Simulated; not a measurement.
## Ionisation potential and electron affinity of As2PtS2 (heterobilayer)

Wanted: ionisation potential and electron affinity of As2PtS2 (heterobilayer) from density functionals and G0W0.

Method: density functionals and G0W0, plane waves, PAW, Coulomb interaction cut off across the vacuum.

### 1. The starting structure

The cell holds 5 atoms: 1 Pt, 2 S and 2 As. Cell: a = 3.601 Å, b = 3.601 Å, c = 35.100 Å, α = 90.0°, β = 90.0°, γ = 120.0°. Regions: layer 1 (PtS2), 3 atoms (1 Pt and 2 S); layer 2 (As-hc), 2 atoms (2 As). Vacuum lies along c.

The structure was relaxed with PBE-D3(BJ). In the band run's own cell and settings the largest force is 0.13 eV/Å. The runs that relaxed it are not among those shown. Spin-orbit coupling is left out unless a step names it. The Coulomb interaction is cut off across the vacuum.

### 2. PBE, 6×6×1 mesh

Levels along a band path, at the cheap level, show where the edges lie and whether the meshes to come will hold them.

This step: DFT, PBE, plane waves, PAW; PAW set soft_1.

The input, input.yaml:

```yaml
crystal:
  lattice:
    - [3.6008887354, 0.0, 0.0]
    - [-1.8004443677, 3.1184611211, 0.0]
    - [0.0, 0.0, 35.1]
  atoms:
    - { symbol: Pt, position: [0.0, 0.0, 0.4502861351] }
    - { symbol: S, position: [0.3333333333, 0.6666666667, 0.4844125448] }
    - { symbol: S, position: [0.6666666667, 0.3333333333, 0.4152999303] }
    - { symbol: As, position: [0.0, 0.0, 0.5847000697] }
    - { symbol: As, position: [0.6666666667, 0.3333333333, 0.545929321] }
  periodic: [true, true, false]
kpoints:
  mp_grid: { grid: [6, 6, 1] }
  band_path:
    path:
      - [0, 0, 0]
      - [0.5, 0, 0]
      - [0.3333333333333, 0.3333333333333, 0]
      - [0, 0, 0]
    npoints: 10
hamiltonian:
  xc: pbe
  pseudopotentials: { kind: paw, paw: { folder: soft_1 } }
scf:
  occupations: { method: fermi_dirac, width: 0.02 }
  n_extra_bands: 5
output:
  eigenvalues: true
  forces: true
  stress: true
  write_density: true
  write_potential: true
  elf: true
  volumetric_format: npy
```

On the command line:

```console
$ dft run input.yaml --threads 4 --pin off --max-ram 17510MiB --backend cpu --events-out ev --progress --plain --runs-dir out
```

Numbers of over 12 decimals in the logs are rounded to 6 here.

What it wrote:

```text
scf.n_extra_bands = 5 over 30 filled bands (N_el = 60.0): the run solves 35 bands
Engine: dft, aarch64-unknown-linux-gnu
Pseudopotentials: kind: paw
Pseudopotential: Pt, paw, valence charge 18, recommended cutoff 420 eV (normal), soft_1/Pt.paw
Pseudopotential: S, paw, valence charge 6, recommended cutoff 420 eV (normal), soft_1/S.paw
Pseudopotential: As, paw, valence charge 15, recommended cutoff 420 eV (normal), soft_1/As.paw
Functional definition: PBE
  parameter kappa = 0.804
  parameter beta = 0.066725
  exchange = pbe_x(kappa = kappa, mu = beta*pi^2/3)
  correlation = pbe_c(beta = beta)
Crystal: 5 atoms, lattice volume = 394.146 Å³
Basis set: ecut = 420 eV, 7593 PW (Γ), exchange–correlation on 50×50×480 points (8 copies of the dense FFT grid, shifted against one another)
Bands: 35, of which v1, the nominal top of the filled ones, is band 30 counted from 1 (29 counted from 0)
Symmetry: 6 space group operations
Space group: P3m1 (ITA 156), of the structure as read, at distance tolerance 7.3e-5 Å
k-points: 7 of 36 (time reversal used)
Non-local potential: Pt, projectors of the file, l = 0: 3, l = 1: 2, l = 2: 2, l = 3: 1
Non-local potential: S, projectors of the file, l = 0: 2, l = 1: 2, l = 2: 1
Non-local potential: As, projectors of the file, l = 0: 2, l = 1: 2, l = 2: 3, l = 3: 1
PAW form: soft (Blöchl's): semilocal exchange-correlation on the pseudo side does not see the compensation charge
PAW one-centre angular grid: Pt, 590 points (default); XC on 64 Gauss nodes
PAW one-centre angular grid: S, 110 points (default); XC on 64 Gauss nodes
PAW one-centre angular grid: As, 590 points (default); XC on 64 Gauss nodes
Initial density: superposition of atomic densities (neutral atoms: chi_scale 0, normalization atom)
Initial wavefunctions: pseudopotential atomic-orbital guess
Functional: x = pbe(κ = 0.804, μ = 0.219515), c = pbe(β = 0.066725)
SCF iter   1: F=—  HF=-24043.421630 eV  |F-HF|=—  |Δ(HF+E_count)|=         —  Δρ=3.92e-2  dr2=8.00e0  ethr=3.10e-3  ⟨swp⟩=15.4  Hψ=1652  notcnv=0
preconditioner: auto → Resta (q_TF=auto, 1.994 Å⁻¹)  ε∞=2.6  [insulator: Δε(μ)=1.160 eV  Ē_g=8.252 eV  σ=0.020 eV  W_gap=1.00  n_scr=22 (ndim 8)  ℏωp=10.6 eV  f_vac=0.725  D(μ)=0.00/eV (n_scr^D=0)  ε∞_Penn≈2.6  vacuum switching on, ρ_ref=4.9e-3 e/Å³]
SCF iter   2: F=—  HF=-24043.184164 eV  |F-HF|=—  |Δ(HF+E_count)|=   2.37e-1  Δρ=2.55e-2  dr2=1.45e1  ethr=3.10e-3  ⟨swp⟩=4.6  Hψ=753  notcnv=0  defer=7
preconditioner: auto → LDOS  [metal: Δε(μ)=0.063 eV  Ē_g=8.826 eV  σ=0.020 eV  W_gap=0.47  n_scr=22 (ndim 8)  ℏωp=10.6 eV  f_vac=0.727  D(μ)=2.79/eV (n_scr^D=12)  β→1.0]
SCF iter   3: F=—  HF=-24042.097647 eV  |F-HF|=—  |Δ(HF+E_count)|=    1.09e0  Δρ=6.72e-3  dr2=1.28e-1  ethr=3.10e-3  ⟨swp⟩=4.0  Hψ=550  notcnv=0  defer=4
SCF iter   4: F=—  HF=-24042.139557 eV  |F-HF|=—  |Δ(HF+E_count)|=   4.19e-2  Δρ=3.49e-3  dr2=3.78e-1  ethr=2.14e-4  ⟨swp⟩=4.6  Hψ=676  notcnv=0  defer=4
SCF iter   5: F=—  HF=-24042.099205 eV  |F-HF|=—  |Δ(HF+E_count)|=   4.04e-2  Δρ=1.31e-3  dr2=4.55e-2  ethr=2.14e-4  ⟨swp⟩=5.0  Hψ=490  notcnv=0  defer=5
SCF iter   6: F=—  HF=-24042.094216 eV  |F-HF|=—  |Δ(HF+E_count)|=   4.99e-3  Δρ=3.66e-4  dr2=1.37e-3  ethr=7.58e-5  ⟨swp⟩=3.1  Hψ=370  notcnv=0  defer=4
SCF iter   7: F=—  HF=-24042.094400 eV  |F-HF|=—  |Δ(HF+E_count)|=   1.84e-4  Δρ=2.16e-4  dr2=4.53e-4  ethr=2.29e-6  ⟨swp⟩=3.6  Hψ=601  notcnv=0  defer=4
SCF iter   8: F=—  HF=-24042.094335 eV  |F-HF|=—  |Δ(HF+E_count)|=   6.50e-5  Δρ=7.06e-5  dr2=5.84e-5  ethr=7.56e-7  ⟨swp⟩=3.0  Hψ=438  notcnv=0  defer=4
SCF iter   9: F=—  HF=-24042.094400 eV  |F-HF|=—  |Δ(HF+E_count)|=   6.42e-5  Δρ=2.48e-5  dr2=1.06e-5  ethr=9.74e-8  ⟨swp⟩=3.3  Hψ=528  notcnv=0  defer=4
SCF iter  10: F=—  HF=-24042.094399 eV  |F-HF|=—  |Δ(HF+E_count)|=   6.39e-7  Δρ=8.28e-6  dr2=6.97e-7  ethr=1.77e-8  ⟨swp⟩=3.1  Hψ=463  notcnv=0  defer=4
SCF iter  11: F=-24042.094399 eV  HF=-24042.094399 eV  |F-HF|=6.27e-8  |Δ(HF+E_count)|=   1.14e-7  Δρ=2.31e-6  dr2=8.51e-8  ethr=1.67e-10  ⟨swp⟩=21.9  Hψ=2945  notcnv=0
SCF 1 converged in 11 iterations: F = -24042.094399 eV  dr2 = 8.51e-8
[...]
NSCF: frozen V_eff on 31 k-points
WARN: The input density's exchange-correlation potential varies sharply where the density is thin. Do not read a vacuum level from v_tot or v_xc, or from such a field of the output density. On a cell that repeats whose density bears no net charge and no dipole along the vacuum's axis use v_es (v_loc + v_h of the components); under efield.dipole_correction with no amplitude use v_es + v_field, which holds any external [...]
SCF converged after 11 iterations
Free energy (F): -24042.094399 eV
Harris-Foulkes:  -24042.094399 eV  (|F-HF|=6.27e-8)
Internal energy: -24042.094399 eV  (E = F + TS)
E sigma→0 (E₀):  -24042.094399 eV
Entropy (-TS):   -0.000000 eV (-0.000 meV/atom)
Fermi energy:    -4.655196 eV
--- Per-component energies (eV) ---
  E_band       = -1726.628017
  E_kinetic    = 999.340403
  E_local      = -187763.252153  (includes V_loc(G=0)·N_el)
  E_nonlocal   = -513.847783
  E_hartree    = 93347.544459
  E_xc         = -549.961529
  E_vxc        = -582.967190  (∫ρ·V_xc dr)
  E_paw        = -14727.218024  (= ΣΔE_a)
  E_vpaw       = -561.026657  (= ΣTr[D̂ρ^β])
  E_aug_tail   = 0.001120  (compensation charges beyond the density's cutoff)
  E_ewald      = 85165.299108
  E_smearing   = -0.000000  (= −TS)
  E_closure    = -0.000000  (closes the sum)
  Σ components = -24042.094399   (vs F -24042.094399, Δ=0.00e0)
--- Forces (eV/Å), atoms counted from 1 ---
  atom   1  Pt     0.00000000     0.00000000    -0.10596496
  atom   2  S     -0.00000000     0.00000000    -0.02653838
  atom   3  S      0.00000000     0.00000000    -0.10704593
  atom   4  As     0.00000000    -0.00000000     0.13399602
  atom   5  As     0.00000000     0.00000000     0.10566921
  max |Σ_I F_I| component: 1.16e-4 eV/Å
--- 2D stress c σ (N/m, compression-positive) ---
        2.491872       0.000000       0.000000
        0.000000       2.491872       0.000000
        0.000000       0.000000       0.000000
  P = ½ c Tr σ = 2.4919 N/m
--- Band table (eV; the first three rows and the last of 7) ---
  k-point 0: bands = [... 26 lower, -6.6893, -5.7727, -5.7727, -4.9104, -3.2979, -3.2979, -3.2018, -2.0445, ... 1 higher]
  k-point 1: bands = [... 26 lower, -6.7559, -6.3607, -6.2812, -5.2413, -3.8459, -3.5474, -2.9491, -1.4592, ... 1 higher]
  k-point 2: bands = [... 26 lower, -7.5228, -6.9794, -6.9365, -5.9173, -4.3599, -3.5964, -2.9439, -1.6359, ... 1 higher]
  k-point 6: bands = [... 26 lower, -7.9129, -7.3056, -7.0874, -6.7993, -4.3356, -3.8073, -2.5449, -1.1838, ... 1 higher]
```

It took 8.9 s on 4 threads of Arm Neoverse V1, shared host; peak memory 0.8 GiB.

Reading the cycles: dr2 is the Hartree energy of the density residual (eV), the measure of convergence; HF is the Harris–Foulkes estimate of the energy, which meets the free energy F at convergence.

Numbers from this step:

* filled bands: 30
* gap: 0.3449 eV
* valence top at: k = (0.033, 0.033, 0.000)
* conduction bottom at: k = (0.300, 0.000, 0.000)
* least direct gap: 0.9843 eV
* cell height: 35.10 Å
* thickness between outer atoms: 5.946 Å
* ionisation potential (top face): 4.476 eV
* electron affinity (top face): 4.131 eV

The gap is indirect, with the least direct gap 0.64 eV higher.

Planar mean of the electrostatic potential energy against height above the sheet's middle:

| height above the sheet's middle (Å) | planar mean of the electrostatic potential energy (eV) |
| --- | --- |
| -9.5 | 0.266 |
| -9.0 | 0.266 |
| -8.5 | 0.266 |
| -8.0 | 0.266 |
| -7.5 | 0.266 |
| -7.0 | 0.266 |
| -6.5 | 0.265 |
| -6.0 | 0.262 |
| -5.5 | 0.247 |
| -5.0 | 0.185 |
| -4.5 | -0.102 |
| -4.0 | -1.46 |
| -3.5 | -7.20 |
| -3.0 | -11.8 |
| -2.5 | -14.3 |
| -2.0 | -18.0 |
| -1.5 | -18.3 |
| -1.0 | -14.9 |
| -0.5 | -12.1 |
| 0.0 | -7.59 |
| 0.5 | -3.61 |
| 1.0 | -6.96 |
| 1.5 | -7.01 |
| 2.0 | -9.69 |
| 2.5 | -10.5 |
| 3.0 | -7.01 |
| 3.5 | -7.12 |
| 4.0 | -2.83 |
| 4.5 | -0.898 |
| 5.0 | -0.428 |
| 5.5 | -0.309 |
| 6.0 | -0.278 |
| 6.5 | -0.269 |
| 7.0 | -0.267 |
| 7.5 | -0.266 |
| 8.0 | -0.266 |
| 8.5 | -0.266 |
| 9.0 | -0.266 |
| 9.5 | -0.266 |

### 3. HSE06, 6×6×1 mesh

HSE06 mixes in a quarter of exact exchange at short range. Exchange couples all pairs of k points, which makes a full band path dear, so levels are read on the mesh and at chosen points.

This step: DFT, HSE06, plane waves, PAW; PAW set soft_1.

input.yaml, as its differences from that of step 2:

```diff
@@ -16,12 +16,14 @@
     path:
-      - [0, 0, 0]
-      - [0.5, 0, 0]
-      - [0.3333333333333, 0.3333333333333, 0]
-      - [0, 0, 0]
-    npoints: 10
+      - [0.0, 0.0, 0.0]
+      - [0.5, 0.0, 0.0]
+      - [0.3333333333, 0.3333333333, 0.0]
+      - [0.0333333333, 0.0333333333, 0.0]
+      - [0.3, 0.0, 0.0]
+      - [0.1, 0.1, 0.0]
+    npoints: 1
 hamiltonian:
-  xc: pbe
+  xc: hse06
   pseudopotentials: { kind: paw, paw: { folder: soft_1 } }
 scf:
-  occupations: { method: fermi_dirac, width: 0.02 }
+  occupations: { method: fixed }
   n_extra_bands: 5
@@ -29,7 +31 @@
   eigenvalues: true
-  forces: true
-  stress: true
-  write_density: true
-  write_potential: true
-  elf: true
-  volumetric_format: npy
```

What it wrote:

```text
[...]
davidson cushion auto → on  (no smearing: the cushion is to keep the highest requested band from converging to the state above it; pin scf.eigensolver.cushion to override)
Crystal: 5 atoms, lattice volume = 394.146 Å³
Basis set: ecut = 420 eV, 7593 PW (Γ)
Bands: 35, of which v1, the nominal top of the filled ones, is band 30 counted from 1 (29 counted from 0)
[... 1 set-up line left out ...]
[...]
k-points: 7 of 36 (time reversal used)
[...]
iter 1 solved again at ethr=1.40e-2 eV; its pass at ethr=1.00e-1 eV (dr2=8.39e0 eV) is discarded
[...]
SCF iter  12: F=-24042.098849 eV  HF=-24042.098855 eV  |F-HF|=6.10e-6  |Δ(HF+E_count)|=   1.57e-5  Δρ=2.87e-5  dr2=6.97e-6  ethr=9.69e-8  ⟨swp⟩=3.3  Hψ=580  notcnv=0
SCF 1 stopped early in 12 iterations: F = -24042.098849 eV  dr2 = 6.97e-6
[...]
NSCF: frozen V_eff on 6 k-points
hybrid SCF converged: 2 outer / 13 inner (+12 warm-up), last move |dexx| = 3.99e-6 eV, tail = 1.64e-7 eV
Stability not checked: this state was not tested for a lower state beside it, because the functional holds exact exchange (a hybrid, or Hartree-Fock), whose exchange loop this test does not read (fock_operator; see scf.lower_state_search)
Free energy (F): -24047.460352 eV
Frozen-core exchange: fock
[...]
Internal energy: -24047.460352 eV  (E = F + TS)
E sigma→0 (E₀):  -24047.460352 eV
Fermi energy:    -5.111469 eV
[...]
--- Band table (eV; the first three rows and the last of 7) ---
  k-point 0: bands = [... 26 lower, -7.2872, -6.2184, -6.2184, -5.1115, -3.1616, -3.1616, -2.9114, -1.6978, ... 1 higher]
  k-point 1: bands = [... 26 lower, -7.4037, -7.1013, -6.8195, -5.5674, -3.7464, -3.4006, -2.6967, -1.0460, ... 1 higher]
  k-point 2: bands = [... 26 lower, -8.3077, -7.7984, -7.6819, -6.3621, -4.2307, -3.4299, -2.7101, -1.2881, ... 1 higher]
  k-point 6: bands = [... 26 lower, -8.6810, -8.1086, -7.9391, -7.7029, -4.1943, -3.6014, -2.2677, -0.7651, ... 1 higher]
  the weakly bound empty levels are not read free of the cell's end (exact_exchange)
```

The job ended after 2.8 min (4 threads; peak memory 6.2 GiB).

This step gave:

```yaml
gap: 0.7155 eV
valence_top_at: k = (0.033, 0.033, 0.000)
conduction_bottom_at: k = (0.300, 0.000, 0.000)
least_direct_gap: 1.414 eV
cell_height: 35.10 Å
thickness_between_outer_atoms: 5.946 Å
ionisation_potential_top_face: 4.753 eV
electron_affinity_top_face: 4.037 eV
exact_exchange_fraction: 0.25
```

The gap stands +0.37 eV against PBE.

### 4. G0W0@PBE, 264 bands, 6×6×1 mesh

G0W0 replaces the xc potential by the self-energy, built once from these orbitals. Only a window of levels is corrected, while the sums run over the empty bands that the input names. This step takes PAW set soft_1 files.

This step: G0W0 on PBE, plane waves, PAW; PAW set soft_1.

input.yaml, as its differences from that of step 3:

```diff
@@ -14,13 +14,4 @@
   mp_grid: { grid: [6, 6, 1] }
-  band_path:
-    path:
-      - [0.0, 0.0, 0.0]
-      - [0.5, 0.0, 0.0]
-      - [0.3333333333, 0.3333333333, 0.0]
-      - [0.0333333333, 0.0333333333, 0.0]
-      - [0.3, 0.0, 0.0]
-      - [0.1, 0.1, 0.0]
-    npoints: 1
 hamiltonian:
-  xc: hse06
+  xc: pbe
   pseudopotentials: { kind: paw, paw: { folder: soft_1 } }
@@ -28,4 +19,7 @@
   occupations: { method: fixed }
-  n_extra_bands: 5
-output:
-  eigenvalues: true
+gw:
+  n_empty_bands: 234
+  ecut_chi: 41
+  qp_bands: [v2, c2]
+  qp_kpoints: band_edges
+  screening: { model: contour_deformation }
```

What it wrote:

```text
[...]
Crystal: 5 atoms, lattice volume = 394.146 Å³
Basis set: ecut = 420 eV, 7593 PW (Γ)
Bands: 36, of which v1, the nominal top of the filled ones, is band 30 counted from 1 (29 counted from 0)
[... 1 set-up line left out ...]
[...]
k-points: 7 of 36 (time reversal used)
[...]
1    32     -3.5474   -16.3816    -2.6910   -19.8363  0.7020    -2.7531    -2.7837  root
[...]
6    29     -7.0874   -25.3199     3.8105   -21.5669  0.7001    -7.0300    -7.0298  root
     6    30     -6.7993   -23.8241     3.5004   -20.3775  0.6868    -6.7457    -6.7455  root
     6    31     -4.3356   -16.2256    -2.7890   -19.7268  0.7175    -3.5980    -3.6235  root
     6    32     -3.8073   -15.9404    -3.0517   -19.7327  0.7072    -3.0312    -3.0667  root
[key lines of the parts left out:]
SCF converged after 15 iterations
Free energy (F): -24042.094437 eV
Fermi energy:    -4.910486 eV
```

The job ended after 1.9 min (4 threads; peak memory 2.6 GiB).

This step gave:

```yaml
bands_summed: 264
plane_waves_in_the_screening_matrix: 211
g0w0_gap_on_the_mesh: 1.127 eV
k_of_the_valence_top: 0, 0, 0
k_of_the_conduction_bottom: 0, 0.3333, 0
starting_gap_on_the_mesh: 0.5506 eV
least_direct_g0w0_gap_on_the_computed_points: 1.886 eV
```

The gap on the mesh goes from 0.55 eV to 1.13 eV, a correction of +0.58 eV. Between the two edge states, bare exchange in place of the xc potential would open the gap by 3.76 eV, and correlation takes back 3.18 eV. The start differs from the 0.34 eV found before because this mesh misses an edge.

### 5. G0W0@PBE, 611 bands, 6×6×1 mesh

Another rung: the empty bands reach about as high as the screening cutoff, so the two stay in balance.

input.yaml, as its differences from that of step 4:

```diff
@@ -19,5 +19,6 @@
   occupations: { method: fixed }
+  convergence: { dr2_threshold: 1.0e-10 }
 gw:
-  n_empty_bands: 234
-  ecut_chi: 41
+  n_empty_bands: 581
+  ecut_chi: 75.0
   qp_bands: [v2, c2]
```

What it wrote:

```text
[...]
Crystal: 5 atoms, lattice volume = 394.146 Å³
Basis set: ecut = 420 eV, 7593 PW (Γ)
Bands: 36, of which v1, the nominal top of the filled ones, is band 30 counted from 1 (29 counted from 0)
[... 1 set-up line left out ...]
[...]
k-points: 7 of 36 (time reversal used)
[...]
1    32     -3.5474   -16.3816    -2.9653   -19.8363  0.6944    -3.0447    -3.0580  root
[...]
6    29     -7.0874   -25.3198     3.5592   -21.5669  0.6927    -7.2801    -7.2811  root
     6    30     -6.7993   -23.8240     3.2433   -20.3775  0.6815    -7.0049    -7.0026  root
     6    31     -4.3356   -16.2256    -3.0280   -19.7267  0.7118    -3.8522    -3.8626  root
     6    32     -3.8073   -15.9404    -3.3166   -19.7327  0.7010    -3.3171    -3.3317  root
[key lines of the parts left out:]
SCF converged after 19 iterations
Free energy (F): -24042.094437 eV
Fermi energy:    -4.910444 eV
```

Elapsed: 12 min, on 4 threads; peak memory 7.2 GiB.

Numbers from this step:

```yaml
bands_summed: 611
plane_waves_in_the_screening_matrix: 631
g0w0_gap_on_the_mesh: 1.167 eV
k_of_the_valence_top: 0, 0, 0
k_of_the_conduction_bottom: 0, 0.3333, 0
starting_gap_on_the_mesh: 0.5506 eV
least_direct_g0w0_gap_on_the_computed_points: 1.905 eV
```

Against the run with 6×6×1 mesh, 234 empty bands, screening to 41 eV, PAW set soft_1 files, the gap moves by +0.04 eV.

### 6. Edges on one scale

Energies in eV below the vacuum level of the top face. Times are wall times on 4 threads of Arm Neoverse V1, shared host, good to a factor of about two.

| level | mesh | ionisation potential | electron affinity | difference | time |
| --- | --- | --- | --- | --- | --- |
| PBE | 6×6×1 | 4.48 | 4.13 | 0.34 | 8.9 s |
| HSE06 | 6×6×1 | 4.75 | 4.04 | 0.72 | 2.8 min |
| G0W0@PBE, 264 bands | 6×6×1 | 4.55 | 3.43 | 1.13 | 1.9 min |
| G0W0@PBE, 611 bands | 6×6×1 | 4.83 | 3.67 | 1.17 | 12 min |

### 7. Outcome

* PBE: IP 4.48 eV, EA 4.13 eV
* HSE06: IP 4.75 eV, EA 4.04 eV
* G0W0@PBE, 611 bands (short of the band limit): IP 4.83 eV, EA 3.67 eV
* estimated G0W0 limit: IP 5.05 eV, EA 3.85 eV
* known limits: not at the basis limit; coarse mesh for a sheet; no spin polarisation; d states lean on the start; no spin-orbit coupling

From 264 to 611 bands the ionisation potential grows by +0.28 eV while the gap changes by +0.04 eV. A line in one over the bands estimates limits of 5.05 eV and 3.85 eV. The sheet has a dipole: the vacuum levels of its two faces differ (by 0.53 eV in one of the runs), so the bottom face's values shift. The 6×6×1 mesh misses a band edge: over a band path and the mesh of a run apart the PBE gap is 0.34 eV, so the G0W0 gap over the zone may lie about 0.21 eV below its value on the mesh. Absolute G0W0 levels, the valence edge above all, usually converge more slowly with bands than the gap, and all values hold for this one mesh. The mesh in the plane is coarse for a sheet; gap and any exciton binding can still move on denser ones. The runs have no spin polarisation. For a closed low-spin shell that is the natural state; where a d or f shell is open it is a constraint, and the gap is then not the crystal's own. With d states at the gap, one-shot GW leans hard on its start. The many-body steps are scalar-relativistic: spin-orbit coupling is not in them.

[Paths, hosts, dates, memory and timing lines, banners, echoed tables and standing remarks are left out of the program output.]

[Logs are printed without paths, hosts, clocks, repeated set-up lines and the standing remarks that a program may print on its own settings, such as how far it seeks lower states.]

[Runs of the session that timed out or met a known fault of the program may be left out.]

[Cells called generated may have been cut or substituted from an entry of the Crystallography Open Database or the Materials Project.]

[Hosts, paths, dates, database ids (printed as entryN), source tags and the programs' standing remarks are cut or masked in the printed files.]
